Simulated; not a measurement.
Consider OsCl2 (1T sheet).

The cell holds 3 atoms: 1 Os and 2 Cl. Its edges and angles: a = 3.581 Å, b = 3.581 Å, c = 30.112 Å, α = 90.0°, β = 90.0°, γ = 120.0°. Vacuum lies along c.

```xyz
3
Lattice="0.0000 2.5320 2.5320 2.5320 -2.5320 0.0000 17.3850 17.3850 -17.3850" Properties=species:S:1:pos:R:3
Os    5.5298    5.5298   -5.5298
Cl    7.8718    5.3398   -5.3398
Cl    5.7198    5.7198   -3.1878
```

The structure was relaxed with LDA. The structure was generated from a model, not taken from a measurement. The runs that relaxed it are not among those shown. The program's search for lower electronic states was switched off, so nothing shows that the state found is the lowest. Spin-orbit coupling is left out unless a run names it. PAW set soft_2, made with PBE.

A constrained-RPA run (non-magnetic LDA; Os t2g + anion p, bands v9 to v1, 6×6×1 mesh, medium accuracy) builds 9 functions on bands 8.6 eV wide, with 18.0 electrons in the window. The bare on-site interaction is 12.9 eV and the bare J 0.51 eV.

Q: What U and J survive the screening?

On the Os t2g shell, U = 3.21 eV (25 % of the bare value), U′ = 2.48 eV, J = 0.33 eV.

The parent state is non-magnetic and the interaction static (zero frequency); U depends on the window and the orbitals, so it belongs to this model alone. Spin-orbit coupling, which is strong for atoms this heavy, is left out. A window that holds the anion p bands defines a model with explicit ligands; its U belongs to that model and is not the U of DFT+U.

Cost of the run (SCF and constrained RPA, LDA, OsCl2, 3 atoms, k-mesh 6×6×1, cutoff 420 eV, screening k-mesh 6×6×1): 5.7 min of wall time on 4 threads of Arm Neoverse V1, shared host.

[Paths, hosts, dates, memory and timing lines, banners, echoed tables and standing remarks are left out of the program output.]

[Logs are printed without paths, hosts, clocks, repeated set-up lines and the standing remarks that a program may print on its own settings, such as how far it seeks lower states.]

[Runs of the session that timed out or met a known fault of the program may be left out.]

[Hosts, paths, dates, database ids (printed as entryN), source tags and the programs' standing remarks are cut or masked in the printed files.]
